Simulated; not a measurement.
# Simulated STM of Mo(110)-(rectangular two-atom cell)-Li, hollow site, part 3 of 4

Wanted: filled- and empty-state images of Mo(110)-(rectangular two-atom cell)-Li, hollow site.

Plane-wave DFT, PBE, built-in PAW (the session's first sound run).

So far, work function, upper face (eV): step 2 (relaxing the slab) 2.35.

### 3. Band densities for the images (continued)

Level of this step: plane-wave DFT, PBE, built-in PAW; Tersoff-Hamann images.

Density over a1 and a2. Constant height 5 Å over the top atom, sample bias -1 V.

Ten even steps from '_' (1.11 × 1e-5 e/Å³) to '@' (1.20 × 1e-5 e/Å³):
```
%%%%%%####**++==--::....______________....::--==++**####%%%%
%%%%%%####**++==--::....______________....::--==++**####%%%%
%%%%%%####**++==--::::..______________..::::--==++**####%%%%
%%%%%%%%##**++==--::::..______________..::::--==++**##%%%%%%
@@%%%%%%##**++====--::..______________..::--====++**##%%%%%%
@@@@%%%%##**++++==--::....__________....::--==++++**##%%%%@@
@@@@%%%%####**++==--::....__________....::--==++**####%%%%@@
@@@@@@%%####**++==--::....__________....::--==++**####%%@@@@
@@@@@@%%%%##**++==--::....__________....::--==++**##%%%%@@@@
@@@@@@%%%%##**++==--::....__________....::--==++**##%%%%@@@@
@@@@@@%%%%##**++==--::....__________....::--==++**##%%%%@@@@
@@@@@@%%%%##**++==--::::..__________..::::--==++**##%%%%@@@@
@@@@@@%%%%##**++==--::....__________....::--==++**##%%%%@@@@
@@@@@@%%%%##**++==--::....__________....::--==++**##%%%%@@@@
@@@@@@%%%%##**++==--::....__________....::--==++**##%%%%@@@@
@@@@@@%%####**++==--::....__________....::--==++**####%%@@@@
@@@@%%%%####**++==--::....__________....::--==++**####%%%%@@
@@@@%%%%##**++++==--::....__________....::--==++++**##%%%%@@
@@%%%%%%##**++====--::..______________..::--====++**##%%%%%%
%%%%%%%%##**++==--::::..______________..::::--==++**##%%%%%%
%%%%%%####**++==--::::..______________..::::--==++**####%%%%
%%%%%%####**++==--::....______________....::--==++**####%%%%
%%%%%%####**++==--::....______________....::--==++**####%%%%
%%%%%%####**++==--::....______________....::--==++**####%%%%
```
Columns: a1 from 0 to 0.967; rows upwards: a2 from 0 to 0.958.

The local density of states 4 A over the top atom by energy, zero at the Fermi level; values in e/(Å³ eV):

| energy (eV) | mean over the cell | over Li (atom 9) | over Mo (atom 7) |
| --- | --- | --- | --- |
| -1.90 | 1.1e-5 | 1.1e-5 | 1.2e-5 |
| -1.70 | 1.0e-5 | 1.1e-5 | 1.1e-5 |
| -1.50 | 1.4e-5 | 1.4e-5 | 1.5e-5 |
| -1.30 | 2.1e-5 | 2.2e-5 | 2.4e-5 |
| -1.10 | 1.6e-5 | 1.6e-5 | 1.7e-5 |
| -0.90 | 2.0e-5 | 2.1e-5 | 2.2e-5 |
| -0.70 | 8.0e-5 | 8.3e-5 | 8.9e-5 |
| -0.50 | 9.3e-5 | 9.5e-5 | 1.0e-4 |
| -0.30 | 4.7e-5 | 4.7e-5 | 5.0e-5 |
| -0.10 | 8.1e-5 | 8.3e-5 | 8.9e-5 |
| -0.05 | 1.2e-4 | 1.2e-4 | 1.3e-4 |
| 0.05 | 9.3e-5 | 9.6e-5 | 1.0e-4 |
| 0.10 | 1.7e-4 | 1.7e-4 | 1.8e-4 |
| 0.30 | 5.1e-4 | 5.3e-4 | 5.5e-4 |
| 0.50 | 7.2e-4 | 7.5e-4 | 7.9e-4 |
| 0.70 | 8.4e-4 | 8.8e-4 | 9.2e-4 |
| 0.90 | 0.00130 | 0.00136 | 0.00142 |
| 1.10 | 0.00307 | 0.00326 | 0.00345 |
| 1.30 | 0.00215 | 0.00234 | 0.00254 |
| 1.50 | 0.00212 | 0.00239 | 0.00265 |
| 1.70 | 0.00150 | 0.00165 | 0.00179 |
| 1.90 | 0.00167 | 0.00179 | 0.00191 |

States from -0.5 to 0 eV. Planar mean of the window's density against height over the top atom:

| height over the top atom (Å) | planar mean of the window's density (e/Å³) |
| --- | --- |
| 1.50 | 0.00159 |
| 1.75 | 0.00114 |
| 2.00 | 7.9e-4 |
| 2.25 | 5.4e-4 |
| 2.50 | 3.7e-4 |
| 2.75 | 2.5e-4 |
| 3.00 | 1.7e-4 |
| 3.25 | 1.1e-4 |
| 3.50 | 7.3e-5 |
| 3.75 | 4.8e-5 |
| 4.00 | 3.2e-5 |
| 4.25 | 2.1e-5 |
| 4.50 | 1.4e-5 |
| 4.75 | 8.8e-6 |
| 5.00 | 5.7e-6 |
| 5.25 | 3.7e-6 |
| 5.50 | 2.4e-6 |
| 5.75 | 1.5e-6 |
| 6.00 | 1.0e-6 |
| 6.25 | 6.4e-7 |
| 6.50 | 4.1e-7 |
| 6.75 | 2.7e-7 |
| 7.00 | 1.7e-7 |

Projected DOS per atom over height of the atomic layer and energy from the Fermi level. Layers: Mo2 Mo2 Mo2 Mo2 Li from below.

Ten even steps from '0' (0.02 states/eV) to '9' (1.83 states/eV), each cell a mean:
```
34430
55660
77871
99881
98881
78872
77761
75461
64361
52260
62261
63360
95581
85681
76691
86680
69970
47750
88770
47740
27730
27720
```
Columns: height of the atomic layer (Å) from 8.5 to 17.4; rows upwards: energy from the Fermi level (eV) from -4.97 to 3.36.

Band density in the ca plane at fractional y = 0.000, with atoms of Mo and Li within 0.2 Å of it.

Ten steps, logarithmic in the rise over the least value, from '0' (0.00 × 1e-2 Å⁻³) to '9' (3.34 × 1e-2 Å⁻³), each cell a mean:
```
89974323334687765556655433322111000000000000
88864333334677665556665543322111000000000000
76554444444455554556666544332111000000000000
76555666654444344567776554322110000000000000
66656777864443335799887544322110000000000000
66655788864443335899887644322110000000000000
66656788864443335899887644322110000000000000
76655677764443334688776544322110000000000000
76555555544444444556666544332110000000000000
77754433334566655556665544332111000000000000
89974323334677765556655443322111000000000000
89985323333677755555555434322111000000000000
```
Columns run along c (16.0 Å, from fractional 0.32 to 0.93 of the cell), rows up along a (4.5 Å). Atoms in or near the plane, at fractional coordinates: Mo at (0.33, 0.00), Mo at (0.41, 0.50), Mo at (0.50, 0.00), Mo at (0.58, 0.50), Li at (0.67, 0.00).

Band density in the ca plane at fractional y = 0.000, with atoms of Mo and Li within 0.2 Å of it.

Ten steps, logarithmic in the rise over the least value, from '0' (0.00 Å⁻³) to '9' (0.12 Å⁻³), each cell a mean:
```
99985323445787765556655434322211000000000000
88864333344577655556665544332211000000000000
76544444443455544456666554332210000000000000
66555566654344434577776554332110000000000000
66555777764433335799887654322110000000000000
66556788875443336899997654322110000000000000
66555788864443335899987654322110000000000000
66555677754343334688777654332110000000000000
66544555543444444456666554332110000000000000
77754334444566654556666544332211000000000000
89974323344677765556655443322211000000000000
99985323445787765556654434322211000000000000
```
Columns run along c (16.0 Å, from fractional 0.32 to 0.93 of the cell), rows up along a (4.5 Å). Atoms in or near the plane, at fractional coordinates: Mo at (0.33, 0.00), Mo at (0.41, 0.50), Mo at (0.50, 0.00), Mo at (0.58, 0.50), Li at (0.67, 0.00).

Band density in the ca plane at fractional y = 0.000, with atoms of Mo and Li within 0.2 Å of it.

Ten steps, logarithmic in the rise over the least value, from '0' (0.00 Å⁻³) to '9' (0.23 Å⁻³), each cell a mean:
```
99975323445788776556665434322211000000000000
88864333444567655556665543322211000000000000
76544444444455544456666544332211000000000000
66544566644444444567776544332110000000000000
66555677765444345799887544322110000000000000
66556788875443346899997543322110000000000000
66556778865443346899997543322110000000000000
66555677654444345688776544322110000000000000
76544455544444444456766544332110000000000000
77654334444466655556666544332211000000000000
89975333444677765556665543322211000000000000
99985323445888876556655434422211000000000000
```
Columns run along c (16.0 Å, from fractional 0.32 to 0.93 of the cell), rows up along a (4.5 Å). Atoms in or near the plane, at fractional coordinates: Mo at (0.33, 0.00), Mo at (0.41, 0.50), Mo at (0.50, 0.00), Mo at (0.58, 0.50), Li at (0.67, 0.00).

By hand: a state at energy E under a flat barrier decays with κ = 0.512 √(barrier in eV) Å⁻¹. For the window at +0.1 V the mean barrier is 2.32 − (+0.05) = 2.27 eV, so κ = 0.77 Å⁻¹ for states at the zone centre; the fit gives 0.81 Å⁻¹. It is larger, as for states with momentum along the surface, which decay faster.

Over the biases and setpoints the corrugation runs from 0.032 to 0.32 Å.

### 4. Another functional: hamiltonian.xc = "lda"

This step: plane-wave DFT, LDA, built-in PAW; Tersoff-Hamann images, but for the change named below.

The geometry is kept and the functional is LDA; other changes against the main runs: but for the change named below files.

File input.yaml:

```yaml
crystal:
  lattice:
    - [4.4547727215, 0.0, 0.0]
    - [0.0, 3.15, 0.0]
    - [0.0, 0.0, 26.1268296122]
  atoms:
    - { symbol: Mo, position: [0.0, 0.0, 0.3253360674] }
    - { symbol: Mo, position: [0.5, 0.5, 0.3253360674] }
    - { symbol: Mo, position: [0.0, 0.5, 0.410588905] }
    - { symbol: Mo, position: [0.5, 0.0, 0.410588905] }
    - { symbol: Mo, position: [2.8681e-05, 0.0, 0.4961784732] }
    - { symbol: Mo, position: [0.5000296996, 0.5, 0.4964622075] }
    - { symbol: Mo, position: [-4.12077e-05, 0.5, 0.5781213379] }
    - { symbol: Mo, position: [0.4999308139, 0.0, 0.5823167991] }
    - { symbol: Li, position: [1.0000021079, 0.0, 0.6659454778] }
kpoints:
  mp_grid: { grid: [14, 20, 1] }
hamiltonian:
  xc: lda
scf:
  occupations: { method: fermi_dirac, width: 0.05 }
  convergence: { dr2_threshold: 1.0e-09 }
  n_extra_bands: 20
efield:
  axis: 3
  dipole_correction: true
  ramp_position: 0.97
  ramp_width: 0.06
output:
  band_densities: [{ e_range: [-0.5, 0] }, { e_range: [0, 0.5] }]
  write_potential: true
  write_density: true
  volumetric_format: npy
```

Run with:

```sh
$ dft run input.yaml --threads 4 --pin off --max-ram 6144MiB --backend cpu --events-out ev --progress --plain --runs-dir out
```

Numbers of over 12 decimals in the logs are rounded to 6 here.

Log:

```text
[...]
Crystal: 9 atoms, lattice volume = 366.626 Å³
Basis set: ecut = 420 eV, 7159 PW (Γ)
Bands: 78, of which v1, the nominal top of the filled ones, is band 58 counted from 1 (57 counted from 0)
Symmetry: 2 space group operations
[...]
k-points: 88 of 280 (time reversal used)
[...]
SCF iter   1: F=—  HF=-38939.382696 eV  |F-HF|=—  |Δ(HF+E_count)|=         —  Δρ=8.13e-3  dr2=5.74e0  ethr=1.77e-3  p=0.270 e·Å  D=1.33e-1 V/Å  ΔV_dip=-3.49 eV  dr2_dipole=3.46e0  V_vac-E_F(+/−)=1.75/5.23 eV  ⟨swp⟩=8.2  Hψ=31365  notcnv=0  defer=145
[...]
SCF iter  11: F=-38939.282884 eV  HF=-38939.282884 eV  |F-HF|=8.73e-11  |Δ(HF+E_count)|=   2.64e-9  Δρ=2.33e-7  dr2=4.13e-10  ethr=1.00e-12  p=0.195 e·Å  D=9.62e-2 V/Å  ΔV_dip=-2.51 eV  dr2_dipole=8.20e-11  V_vac-E_F(+/−)=2.42/4.93 eV  ⟨swp⟩=12.4  Hψ=22356  notcnv=0
SCF 1 converged in 11 iterations: F = -38939.282884 eV  dr2 = 4.13e-10
[...]
SCF converged after 11 iterations
Free energy (F): -38939.282884 eV
[...]
Internal energy: -38939.219128 eV  (E = F + TS)
E sigma→0 (E₀):  -38939.251006 eV
Entropy (-TS):   -0.063756 eV (-7.084 meV/atom)
Fermi energy:    5.001206 eV
Dipole field:    D = 0.096145 V/Å  (p = 0.194800 e·Å, saw-weighted, corrected)
Work function:   Φ+ = 2.4189 eV   Φ− = 4.9308 eV
[...]
--- Band table (eV; the first three rows and the last of 88) ---
  k-point 0: bands = [... 54 lower, 4.5535, 5.3477, 5.3813, 5.4497, 5.5288, 5.7678, 5.9591, 6.0999, ... 16 higher]
  k-point 1: bands = [... 54 lower, 4.4883, 5.2288, 5.3381, 5.4083, 5.5625, 5.8814, 6.0378, 6.0962, ... 16 higher]
  k-point 2: bands = [... 54 lower, 4.3605, 4.8683, 5.3059, 5.3465, 5.6604, 5.9158, 6.1843, 6.2170, ... 16 higher]
  k-point 87: bands = [... 54 lower, 5.7244, 5.9131, 5.9304, 6.4655, 6.4892, 6.5117, 6.5625, 6.6065, ... 16 higher]
--- Band densities, each state counted as filled ---
  window                                       electrons  max residual (eV)  cut levels
  e_range: [-0.5, 0]                            3.428571             4.9e-6           0
  e_range: [0, 0.5]                             4.492857             7.5e-5           0
```

Run time: 99 s. Hardware: 4 threads of Arm Neoverse V1, shared host; peak memory 2.7 GiB.

Numbers from this step:

- energy at zero smearing: -38939.2510 eV
- work function, upper face: 2.419 eV
- work function, lower face: 4.931 eV
- dipole along the normal: 0.1948 e·Å
- decay constant at -0.5 V: 0.8793 Å⁻¹
- decay constant at +0.5 V: 0.6856 Å⁻¹
- step between the vacuum levels: -2.512 eV

Tip height over the top atom over a1 and a2. Constant current at the density 1.626e-04 e/Å^3, sample bias -0.5 V.

Ten even steps from '0' (2.93 Å) to '9' (3.08 Å):
```
776665543221000000012234556667
777665543221000000012234556677
777665543221000000012234556677
777766543321000000012334566777
887776544321000000012344567778
888776554321100000112345567788
888877654321100000112345677888
998877654321100000112345677889
999887654321100000112345678899
999987654322100000122345678999
999987655322100000122355678999
999987765322100000122356778999
999987655322100000122355678999
999987654322100000122345678999
999887654321100000112345678899
998877654321100000112345677889
888877654321100000112345677888
888776554321100000112345567788
887776544321000000012344567778
777766543321000000012334566777
777665543221000000012234556677
777665543221000000012234556677
776665543221000000012234556667
766665443221000000012234456666
```
Columns: a1 from 0 to 0.967; rows upwards: a2 from 0 to 0.958.

Tip height over the top atom over a1 and a2. Constant current at the density 7.740e-04 e/Å^3, sample bias +0.5 V.

Ten even steps from '_' (2.87 Å) to '@' (3.10 Å):
```
@@@@@@%%%%##****++==--::....______....::--==++****##%%%%@@@@
@@@@@@%%%%##****++==--::....______....::--==++****##%%%%@@@@
@@@@@@%%%%##****++==--::....______....::--==++****##%%%%@@@@
@@@@@@%%%%##****++==--::..__________..::--==++****##%%%%@@@@
@@@@@@@@%%##****++==--::..__________..::--==++****##%%@@@@@@
@@@@@@@@%%##****++==--::..__________..::--==++****##%%@@@@@@
@@@@@@@@%%####**++==--::..__________..::--==++**####%%@@@@@@
@@@@@@@@%%####**++==--::..__________..::--==++**####%%@@@@@@
@@@@@@@@%%####**++==--::..__________..::--==++**####%%@@@@@@
@@@@@@@@%%####**++==--::..__________..::--==++**####%%@@@@@@
@@@@@@@@%%####**++==::::..__________..::::==++**####%%@@@@@@
@@@@@@@@%%####**++==::::..__________..::::==++**####%%@@@@@@
@@@@@@@@%%####**++==::::..__________..::::==++**####%%@@@@@@
@@@@@@@@%%####**++==--::..__________..::--==++**####%%@@@@@@
@@@@@@@@%%####**++==--::..__________..::--==++**####%%@@@@@@
@@@@@@@@%%####**++==--::..__________..::--==++**####%%@@@@@@
@@@@@@@@%%####**++==--::..__________..::--==++**####%%@@@@@@
@@@@@@@@%%##****++==--::..__________..::--==++****##%%@@@@@@
@@@@@@@@%%##****++==--::..__________..::--==++****##%%@@@@@@
@@@@@@%%%%##****++==--::..__________..::--==++****##%%%%@@@@
@@@@@@%%%%##****++==--::....______....::--==++****##%%%%@@@@
@@@@@@%%%%##****++==--::....______....::--==++****##%%%%@@@@
@@@@@@%%%%##****++==--::....______....::--==++****##%%%%@@@@
@@@@@@%%%%##****++==--::....______....::--==++****##%%%%@@@@
```
Columns: a1 from 0 to 0.967; rows upwards: a2 from 0 to 0.958.

The work function comes to 2.42 eV, +0.10 eV from the first level.

(Continued in part 4 of 4.)

[Logs are printed without paths, hosts, clocks, repeated set-up lines and the standing remarks that a program may print on its own settings, such as how far it seeks lower states.]

[Hosts, paths, dates, database ids (printed as entryN), source tags and the programs' standing remarks are cut or masked in the printed files.]
